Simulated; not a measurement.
# Simulated STM of C6H6 on 1T-SnS2, top site

Wanted: filled- and empty-state images of C6H6 on 1T-SnS2, top site.

Calculated with an electronic-structure code; plane-wave DFT, PBE-D3(BJ), built-in PAW, in the first sound run; inputs show where later runs differ.

### 1. The starting structure

The cell holds 39 atoms: 18 S, 9 Sn, 6 C and 6 H. Cell: a = 11.100 Å, b = 11.100 Å, c = 21.915 Å, α = 90.0°, β = 90.0°, γ = 120.0°. Vacuum lies along c.

### 2. Relaxing the slab

The structure is relaxed first, because levels and dipoles at a surface follow the positions of the outer atoms.

File input.yaml:

```yaml
crystal:
  lattice:
    - [11.1, 0.0, 0.0]
    - [-5.55, 9.612881982, 0.0]
    - [0.0, 0.0, 21.9151668408]
  atoms:
    - { symbol: S, position: [0.22222222, 0.11111111, 0.387859242] }
    - { symbol: S, position: [0.22222222, 0.44444444, 0.387859242] }
    - { symbol: S, position: [0.22222222, 0.77777778, 0.387859242] }
    - { symbol: S, position: [0.55555556, 0.11111111, 0.387859242] }
    - { symbol: S, position: [0.55555556, 0.44444444, 0.387859242] }
    - { symbol: S, position: [0.55555556, 0.77777778, 0.387859242] }
    - { symbol: S, position: [0.88888889, 0.11111111, 0.387859242] }
    - { symbol: S, position: [0.88888889, 0.44444444, 0.387859242] }
    - { symbol: S, position: [0.88888889, 0.77777778, 0.387859242] }
    - { symbol: Sn, position: [0.0, 0.0, 0.4292727265] }
    - { symbol: Sn, position: [0.0, 0.33333333, 0.4292727265] }
    - { symbol: Sn, position: [0.0, 0.66666667, 0.4292727265] }
    - { symbol: Sn, position: [0.33333333, 0.0, 0.4292727265] }
    - { symbol: Sn, position: [0.33333333, 0.33333333, 0.4292727265] }
    - { symbol: Sn, position: [0.33333333, 0.66666667, 0.4292727265] }
    - { symbol: Sn, position: [0.66666667, 0.0, 0.4292727265] }
    - { symbol: Sn, position: [0.66666667, 0.33333333, 0.4292727265] }
    - { symbol: Sn, position: [0.66666667, 0.66666667, 0.4292727265] }
    - { symbol: S, position: [0.11111111, 0.22222222, 0.4706862109] }
    - { symbol: S, position: [0.11111111, 0.55555556, 0.4706862109] }
    - { symbol: S, position: [0.11111111, 0.88888889, 0.4706862109] }
    - { symbol: S, position: [0.44444444, 0.22222222, 0.4706862109] }
    - { symbol: S, position: [0.44444444, 0.55555556, 0.4706862109] }
    - { symbol: S, position: [0.44444444, 0.88888889, 0.4706862109] }
    - { symbol: S, position: [0.77777778, 0.22222222, 0.4706862109] }
    - { symbol: S, position: [0.77777778, 0.55555556, 0.4706862109] }
    - { symbol: S, position: [0.77777778, 0.88888889, 0.4706862109] }
    - { symbol: C, position: [0.1111111111, 0.3479202402, 0.612140758] }
    - { symbol: C, position: [0.236809107, 0.3479202292, 0.612140758] }
    - { symbol: C, position: [0.236809107, 0.2222222112, 0.612140758] }
    - { symbol: C, position: [0.1111111111, 0.0965242042, 0.612140758] }
    - { symbol: C, position: [0.9854131152, 0.0965242153, 0.612140758] }
    - { symbol: C, position: [0.9854131152, 0.2222222333, 0.612140758] }
    - { symbol: H, position: [0.1111111111, 0.4458582583, 0.612140758] }
    - { symbol: H, position: [0.3347471657, 0.4458582676, 0.612140758] }
    - { symbol: H, position: [0.3347471657, 0.2222222315, 0.612140758] }
    - { symbol: H, position: [0.1111111111, 0.9985861862, 0.612140758] }
    - { symbol: H, position: [0.8874750565, 0.9985861769, 0.612140758] }
    - { symbol: H, position: [0.8874750565, 0.2222222129, 0.612140758] }
kpoints:
  mp_grid: { grid: [3, 3, 1] }
hamiltonian:
  xc: pbe
  dispersion: d3bj
scf:
  occupations: { method: fermi_dirac, width: 0.05 }
  convergence: { dr2_threshold: 1.0e-08 }
efield:
  axis: 3
  dipole_correction: true
  ramp_position: 0.97
  ramp_width: 0.06
relax:
  f_tol: 0.015
  max_steps: 90
  constraints: [{ sites: [0] }]
output:
  write_potential: true
  write_density: true
  volumetric_format: npy
```

Launch:

```console
dft run input.yaml --threads 4 --pin off --max-ram 12288MiB --backend cpu --events-out ev --progress --plain --runs-dir out
```

Numbers of over 12 decimals in the logs are rounded to 6 here.

What it wrote:

```text
Warning: crystal.symmetry: narrowed to the stabiliser of the relax constraints — unitary ops 6 → 2; lowered at sites 0, 1, 6 (the operations that carried what is held of a site onto what its image site leaves free; the constrained walk keeps no symmetry that its constraints do not admit)
Engine: dft, aarch64-unknown-linux-gnu
Pseudopotentials: kind: paw
Pseudopotential: S, paw, valence charge 6, recommended cutoff 420 eV (normal), S.paw
Pseudopotential: Sn, paw, valence charge 14, recommended cutoff 420 eV (normal), Sn.paw
Pseudopotential: C, paw, valence charge 4, recommended cutoff 420 eV (normal), C.paw
Pseudopotential: H, paw, valence charge 1, recommended cutoff 420 eV (normal), H.paw
Functional definition: PBE
  parameter kappa = 0.804
  parameter beta = 0.066725
  exchange = pbe_x(kappa = kappa, mu = beta*pi^2/3)
  correlation = pbe_c(beta = beta)
Crystal: 39 atoms, lattice volume = 2338.414 Å³
Basis set: ecut = 420 eV, 45703 PW (Γ), exchange–correlation on 150×150×300 points (8 copies of the dense FFT grid, shifted against one another)
Bands: 171, of which v1, the nominal top of the filled ones, is band 132 counted from 1 (131 counted from 0)
Symmetry: 2 space group operations
k-points: 4 of 9 (time reversal used)
Non-local potential: S, projectors of the file, l = 0: 2, l = 1: 2, l = 2: 2
Non-local potential: Sn, projectors of the file, l = 0: 2, l = 1: 2, l = 2: 2, l = 3: 2
Non-local potential: C, projectors of the file, l = 0: 2, l = 1: 2, l = 2: 1
Non-local potential: H, projectors of the file, l = 0: 2, l = 1: 1
PAW form: soft (Blöchl's): semilocal exchange-correlation on the pseudo side does not see the compensation charge
PAW one-centre angular grid: S, 110 points (default); XC on 64 Gauss nodes
PAW one-centre angular grid: Sn, 590 points (default); XC on 64 Gauss nodes
PAW one-centre angular grid: C, 110 points (default); XC on 64 Gauss nodes
PAW one-centre angular grid: H, 110 points (default); XC on 64 Gauss nodes
Initial density: superposition of atomic densities (neutral atoms: chi_scale 0, normalization atom), corrected by the library's trained network
Initial wavefunctions: pseudopotential atomic-orbital guess
Functional: x = pbe(κ = 0.804, μ = 0.219515), c = pbe(β = 0.066725)
SCF iter   1: F=—  HF=-72041.651257 eV  |F-HF|=—  |Δ(HF+E_count)|=         —  Δρ=2.36e-3  dr2=2.80e-1  ethr=1.77e-3  p=0.239 e·Å  D=1.85e-2 V/Å  ΔV_dip=-0.41 eV  dr2_dipole=1.42e-2  V_vac-E_F(+/−)=4.87/5.28 eV  ⟨swp⟩=9.0  Hψ=3667  notcnv=0  defer=66
efield: sawtooth ramp at fractional position 0.9700 (set: `efield.ramp_position`, or a place that a band, a saddle search or an elastic batch's reference lends), width 0.0600; the density the first Hamiltonian is built on has a dipole p = 0.239 e·Å; the dipole correction subtracts the counter field D = 1.85e-2 V/Å, which shifts the + side's vacuum level by -0.41 eV against the − side's; the planar-averaged density in the ramp window peaks in size at 8.6e-6 e/Å³
preconditioner: auto → Resta (q_TF=auto, 1.897 Å⁻¹)  ε∞=1.6  [insulator: Δε(μ)=1.716 eV  Ē_g=16.215 eV  σ=0.050 eV  W_gap=1.00  n_scr=270 (ndim 8)  ℏωp=12.5 eV  f_vac=0.697  D(μ)=0.00/eV (n_scr^D=0)  ε∞_Penn≈1.6  vacuum switching on, ρ_ref=1.9e-2 e/Å³]
SCF iter   2: F=—  HF=-72041.559844 eV  |F-HF|=—  |Δ(HF+E_count)|=   9.14e-2  Δρ=1.10e-3  dr2=6.11e-2  ethr=1.06e-4  p=0.029 e·Å  D=2.22e-3 V/Å  ΔV_dip=-0.05 eV  dr2_dipole=4.75e-3  V_vac-E_F(+/−)=4.98/5.03 eV  ⟨swp⟩=3.0  Hψ=1118  notcnv=0  defer=126
SCF iter   3: F=—  HF=-72041.554898 eV  |F-HF|=—  |Δ(HF+E_count)|=   4.95e-3  Δρ=6.08e-4  dr2=3.09e-2  ethr=2.31e-5  p=0.131 e·Å  D=1.01e-2 V/Å  ΔV_dip=-0.22 eV  dr2_dipole=5.26e-3  V_vac-E_F(+/−)=4.91/5.13 eV  ⟨swp⟩=3.2  Hψ=1222  notcnv=0  defer=126
SCF iter   4: F=—  HF=-72041.551066 eV  |F-HF|=—  |Δ(HF+E_count)|=   3.83e-3  Δρ=2.78e-4  dr2=2.24e-3  ethr=1.17e-5  p=0.057 e·Å  D=4.40e-3 V/Å  ΔV_dip=-0.10 eV  dr2_dipole=1.06e-4  V_vac-E_F(+/−)=4.97/5.06 eV  ⟨swp⟩=2.0  Hψ=784  notcnv=0  defer=126
SCF iter   5: F=—  HF=-72041.552059 eV  |F-HF|=—  |Δ(HF+E_count)|=   9.93e-4  Δρ=7.19e-5  dr2=1.71e-4  ethr=8.50e-7  p=0.062 e·Å  D=4.82e-3 V/Å  ΔV_dip=-0.11 eV  dr2_dipole=5.19e-9  V_vac-E_F(+/−)=4.96/5.07 eV  ⟨swp⟩=2.0  Hψ=853  notcnv=0  defer=126
SCF iter   6: F=—  HF=-72041.552152 eV  |F-HF|=—  |Δ(HF+E_count)|=   9.31e-5  Δρ=3.17e-5  dr2=5.69e-5  ethr=6.47e-8  p=0.062 e·Å  D=4.78e-3 V/Å  ΔV_dip=-0.10 eV  dr2_dipole=9.15e-7  V_vac-E_F(+/−)=4.96/5.06 eV  ⟨swp⟩=2.0  Hψ=886  notcnv=0  defer=126
SCF iter   7: F=—  HF=-72041.552139 eV  |F-HF|=—  |Δ(HF+E_count)|=   1.29e-5  Δρ=1.15e-5  dr2=3.78e-6  ethr=2.16e-8  p=0.063 e·Å  D=4.86e-3 V/Å  ΔV_dip=-0.11 eV  dr2_dipole=6.98e-9  V_vac-E_F(+/−)=4.96/5.06 eV  ⟨swp⟩=2.0  Hψ=779  notcnv=0  defer=126
SCF iter   8: F=—  HF=-72041.552397 eV  |F-HF|=—  |Δ(HF+E_count)|=   2.58e-4  Δρ=4.02e-6  dr2=2.56e-7  ethr=1.43e-9  p=0.063 e·Å  D=4.88e-3 V/Å  ΔV_dip=-0.11 eV  dr2_dipole=3.12e-10  V_vac-E_F(+/−)=4.96/5.06 eV  ⟨swp⟩=2.0  Hψ=964  notcnv=0  defer=126
SCF iter   9: F=—  HF=-72041.552397 eV  |F-HF|=—  |Δ(HF+E_count)|=   4.48e-7  Δρ=1.12e-6  dr2=2.13e-8  ethr=9.70e-11  p=0.063 e·Å  D=4.89e-3 V/Å  ΔV_dip=-0.11 eV  dr2_dipole=2.00e-11  V_vac-E_F(+/−)=4.96/5.06 eV  ⟨swp⟩=2.0  Hψ=905  notcnv=0  defer=126
SCF iter  10: F=-72041.552397 eV  HF=-72041.552397 eV  |F-HF|=3.00e-9  |Δ(HF+E_count)|=   6.70e-8  Δρ=3.79e-7  dr2=3.93e-9  ethr=3.79e-12  p=0.063 e·Å  D=4.89e-3 V/Å  ΔV_dip=-0.11 eV  dr2_dipole=1.15e-13  V_vac-E_F(+/−)=4.96/5.06 eV  ⟨swp⟩=10.0  Hψ=4499  notcnv=0
SCF 1 converged in 10 iterations: F = -72041.552397 eV  dr2 = 3.93e-9
  greatest PAW one-centre occupation: 0.994 electrons in one spin orbital (limit 2), on the Sn atom at site 12 (counted from 0), in its partial waves of l = 2
relax step   1: F+E_penalty+E_count = -72041.55239732 eV  Δ(F+E_penalty+E_count) = +0.000e0 eV  max|allowed force component| = 6.191e0 eV/Å  Δτ_max = 0.0000 Å  (10 SCF iters, accepted)
Initial density: handed on by an earlier stage of this run
Initial wavefunctions: those handed on with the density
iter 1 solved again at ethr=4.66e-4 eV; its pass at ethr=3.10e-3 eV (dr2=1.23e0 eV) is discarded
SCF iter   1: F=—  HF=-72058.667095 eV  |F-HF|=—  |Δ(HF+E_count)|=         —  Δρ=5.95e-3  dr2=1.23e0  ethr=4.66e-4  p=0.063 e·Å  D=4.89e-3 V/Å  ΔV_dip=-0.11 eV  dr2_dipole=5.74e-4  V_vac-E_F(+/−)=4.93/5.04 eV  ⟨swp⟩=1.8  Hψ=3281  notcnv=0  defer=102
[...]
SCF 15 converged in 8 iterations: F = -72073.448637 eV  dr2 = 4.12e-9
relax step  15: F+E_penalty+E_count = -72073.44863720 eV  Δ(F+E_penalty+E_count) = -1.951e-4 eV  max|allowed force component| = 1.784e-3 eV/Å  Δτ_max = 0.0060 Å  (8 SCF iters, accepted)
NSCF: frozen V_eff on 4 k-points
the band table was solved once a step of the walk had ended and its energy, with any forces and stress, was formed, with the checks that follow a solve (3758 applications of the Hamiltonian). They found nothing against the state; the energy, forces and stress were not computed again (output.eigenvalues in the input reference)
WARN: The output density's exchange-correlation potential varies sharply where the density is thin. Do not read a vacuum level from v_tot or v_xc, or from such a field of the output density. On a cell that repeats whose density bears no net charge and no dipole along the vacuum's axis use v_es (v_loc + v_h of the components); under efield.dipole_correction with no amplitude use v_es + v_field, which holds any externa [...]
SCF converged after 8 iterations
Free energy (F): -72073.448637 eV
Harris-Foulkes:  -72073.448637 eV  (|F-HF|=9.60e-10)
Internal energy: -72073.448636 eV  (E = F + TS)
E sigma→0 (E₀):  -72073.448637 eV
Entropy (-TS):   -0.000001 eV (-0.000 meV/atom)
Fermi energy:    -2.081395 eV
Dipole field:    D = 0.007133 V/Å  (p = 0.092174 e·Å, saw-weighted, corrected)
Work function:   Φ+ = 5.7383 eV   Φ− = 5.8947 eV
Levels:          The Fermi level and band energies are counted from a zero that moves with the ramp; work functions are not
--- Per-component energies (eV) ---
  E_band       = -3498.666677
  E_kinetic    = 4218.504559
  E_local      = -131489.064422  (includes V_loc(G=0)·N_el)
  E_nonlocal   = 416.707435
  E_hartree    = 64804.165668
  E_xc         = -5507.593291
  E_vxc        = -2835.209857  (∫ρ·V_xc dr)
  E_paw        = -48687.993307  (= ΣΔE_a)
  E_vpaw       = -3418.780347  (= ΣTr[D̂ρ^β])
  E_aug_tail   = -0.008111  (compensation charges beyond the density's cutoff)
  E_efield     = 0.000329  (sawtooth field / dipole correction)
  E_vefield    = 0.853098  (∫n·V_field dr)
  E_ewald      = 44178.782003
  E_disp       = -6.949499  (pairwise vdW)
  E_smearing   = -0.000001  (= −TS)
  E_closure    = 0.000000  (closes the sum)
  Σ components = -72073.448637   (vs F -72073.448637, Δ=0.00e0)
--- Forces (eV/Å), atoms counted from 1 ---
  atom   1  S     -0.00794579     0.00458750     0.00131400
  atom   2  S      0.00013557     0.00017819     0.00015307
  atom   3  S      0.00004763    -0.00020307    -0.00007728
  atom   4  S      0.00019968     0.00006029    -0.00007728
  atom   5  S     -0.00003212    -0.00001771    -0.00013881
  atom   6  S      0.00034570    -0.00019959     0.00053683
  atom   7  S     -0.00008653    -0.00020650     0.00015307
  atom   8  S      0.00026048    -0.00015039     0.00013321
  atom   9  S     -0.00000072     0.00003667    -0.00013881
  atom  10  Sn    -0.00043772    -0.00069428     0.00035928
  atom  11  Sn     0.00020639    -0.00011916    -0.00014658
  atom  12  Sn    -0.00036087     0.00004049     0.00049574
  atom  13  Sn     0.00045738    -0.00026407     0.00035446
  atom  14  Sn     0.00038241     0.00072622     0.00035928
  atom  15  Sn     0.00014514    -0.00054203     0.00010950
  atom  16  Sn     0.00054198     0.00014532     0.00010950
  atom  17  Sn    -0.00021550     0.00029227     0.00049574
  atom  18  Sn     0.00035502    -0.00020497     0.00020928
  atom  19  S      0.00005158    -0.00002978     0.00033720
  atom  20  S     -0.00007643    -0.00020196    -0.00035308
  atom  21  S     -0.00005250    -0.00024501    -0.00040711
  atom  22  S      0.00018593     0.00016797    -0.00040711
  atom  23  S      0.00026433     0.00004915    -0.00042574
  atom  24  S      0.00058519    -0.00033786     0.00005885
  atom  25  S      0.00013669     0.00016717    -0.00035308
  atom  26  S      0.00040241    -0.00023233    -0.00030920
  atom  27  S      0.00008960    -0.00025349    -0.00042574
  atom  28  C      0.00104082    -0.00049939    -0.00062318
  atom  29  C     -0.00022059     0.00051864     0.00035406
  atom  30  C      0.00045222    -0.00178360    -0.00026871
  atom  31  C      0.00177075     0.00050016    -0.00026871
  atom  32  C     -0.00055945    -0.00006829     0.00035406
  atom  33  C      0.00095289    -0.00065168    -0.00062318
  atom  34  H      0.00015723    -0.00033205     0.00013724
  atom  35  H      0.00054009     0.00010263    -0.00027270
  atom  36  H     -0.00014386     0.00019241    -0.00024536
  atom  37  H     -0.00023856     0.00002837    -0.00024536
  atom  38  H      0.00018116    -0.00051904    -0.00027270
  atom  39  H      0.00036618     0.00002986     0.00013724
  max |Σ_I F_I| component: 1.16e-4 eV/Å
--- Band table (eV) ---
  k-point 0: bands = [... 128 lower, -3.1361, -3.1361, -2.8576, -2.8575, -0.9499, -0.9496, -0.9492, -0.9420, ... 35 higher]
  k-point 1: bands = [... 128 lower, -3.0645, -3.0408, -2.8612, -2.8429, -1.3670, -0.8085, -0.8009, -0.4264, ... 35 higher]
  k-point 2: bands = [... 128 lower, -3.2462, -3.1954, -2.8549, -2.8431, -1.0124, -1.0049, -0.9962, -0.2913, ... 35 higher]
  k-point 3: bands = [... 128 lower, -3.0643, -3.0406, -2.8608, -2.8433, -1.3671, -0.8083, -0.8012, -0.4259, ... 35 higher]
--- Relaxed structure (15 steps of the walk, 15 accepted, 0 SCFs on fresh bases) ---
  F+E_penalty+E_count = -72073.44863720 eV   max|allowed force component| = 1.784e-3 eV/Å
  atoms:
    - { symbol: S, position: [0.222222, 0.111111, 0.387859242] }
    - { symbol: S, position: [0.222089, 0.446541, 0.387851] }
    - { symbol: S, position: [0.221535, 0.778635, 0.388620] }
    - { symbol: S, position: [0.554698, 0.111798, 0.388620] }
    - { symbol: S, position: [0.555070, 0.445377, 0.388629] }
    - { symbol: S, position: [0.554718, 0.778616, 0.388590] }
    - { symbol: S, position: [0.886792, 0.111244, 0.387851] }
    - { symbol: S, position: [0.887945, 0.445389, 0.388628] }
    - { symbol: S, position: [0.887956, 0.778264, 0.388629] }
    - { symbol: Sn, position: [-0.000463775, 0.00136925, 0.454971] }
    - { symbol: Sn, position: [-0.000517626, 0.333851, 0.454987] }
    - { symbol: Sn, position: [-0.000515734, 0.667599, 0.455894] }
    - { symbol: Sn, position: [0.332530, 0.000802875, 0.455690] }
    - { symbol: Sn, position: [0.331964, 0.333797, 0.454971] }
    - { symbol: Sn, position: [0.332507, 0.667376, 0.455619] }
    - { symbol: Sn, position: [0.665958, 0.0008264, 0.455619] }
    - { symbol: Sn, position: [0.665734, 0.333849, 0.455894] }
    - { symbol: Sn, position: [0.665733, 0.667600, 0.455889] }
    - { symbol: S, position: [0.110313, 0.223020, 0.521209] }
    - { symbol: S, position: [0.110298, 0.556055, 0.522785] }
    - { symbol: S, position: [0.110267, 0.889987, 0.522821] }
    - { symbol: S, position: [0.443347, 0.223066, 0.522821] }
    - { symbol: S, position: [0.443342, 0.556010, 0.522781] }
    - { symbol: S, position: [0.443681, 0.889652, 0.522925] }
    - { symbol: S, position: [0.777278, 0.223035, 0.522785] }
    - { symbol: S, position: [0.776980, 0.556354, 0.523039] }
    - { symbol: S, position: [0.777323, 0.889991, 0.522781] }
    - { symbol: C, position: [0.108684, 0.350508, 0.665066] }
    - { symbol: C, position: [0.234533, 0.350506, 0.665357] }
    - { symbol: C, position: [0.234536, 0.224650, 0.665657] }
    - { symbol: C, position: [0.108683, 0.098798, 0.665657] }
    - { symbol: C, position: [0.982828, 0.098800, 0.665357] }
    - { symbol: C, position: [0.982825, 0.224649, 0.665066] }
    - { symbol: H, position: [0.108695, 0.448705, 0.664338] }
    - { symbol: H, position: [0.332727, 0.448707, 0.664853] }
    - { symbol: H, position: [0.332735, 0.224641, 0.665375] }
    - { symbol: H, position: [0.108692, 1.000598, 0.665375] }
    - { symbol: H, position: [0.884627, 1.000606, 0.664853] }
    - { symbol: H, position: [0.884628, 0.224638, 0.664338] }
```

Wall time 20 min (4 threads of Arm Neoverse V1, shared host); peak memory 6.8 GiB; 71 min of CPU time.

The steps of the relaxation:

```tsv
step	energy less that of the first step (eV)	largest force component (eV/Å)
1	0.0000	6.1907
2	-16.8127	4.3210
3	-26.9589	2.2850
4	-30.5531	0.6177
5	-31.0998	0.3953
6	-31.3844	0.3151
7	-31.6000	0.1879
8	-31.6967	0.3295
9	-31.8397	0.1275
10	-31.8808	0.1824
11	-31.8935	0.0536
12	-31.8953	0.0250
13	-31.8958	0.0153
14	-31.8960	0.0914
15	-31.8962	0.0018
```

The atoms that moved most (Å):

```tsv
atom	dx	dy	dz	length
C31	-0.040	0.022	1.173	1.174
C30	-0.039	0.023	1.173	1.174
H36	-0.036	0.023	1.167	1.167
H37	-0.038	0.019	1.167	1.167
C32	-0.041	0.022	1.166	1.167
C29	-0.040	0.025	1.166	1.167
C33	-0.042	0.023	1.160	1.161
C28	-0.041	0.025	1.160	1.161
```

This step gave:

- dipole along the normal: 0.09217 e·Å
- step between the vacuum levels: -0.1563 eV

The relaxation took 15 steps and lowered the energy by 32 eV; the largest force on the free atoms ends at 0.0018 eV/Å.

The gap is 1.48 eV.

[end of part 1 of 3]

[Logs are printed without paths, hosts, clocks, repeated set-up lines and the standing remarks that a program may print on its own settings, such as how far it seeks lower states.]

[Hosts, paths, dates, database ids (printed as entryN), source tags and the programs' standing remarks are cut or masked in the printed files.]
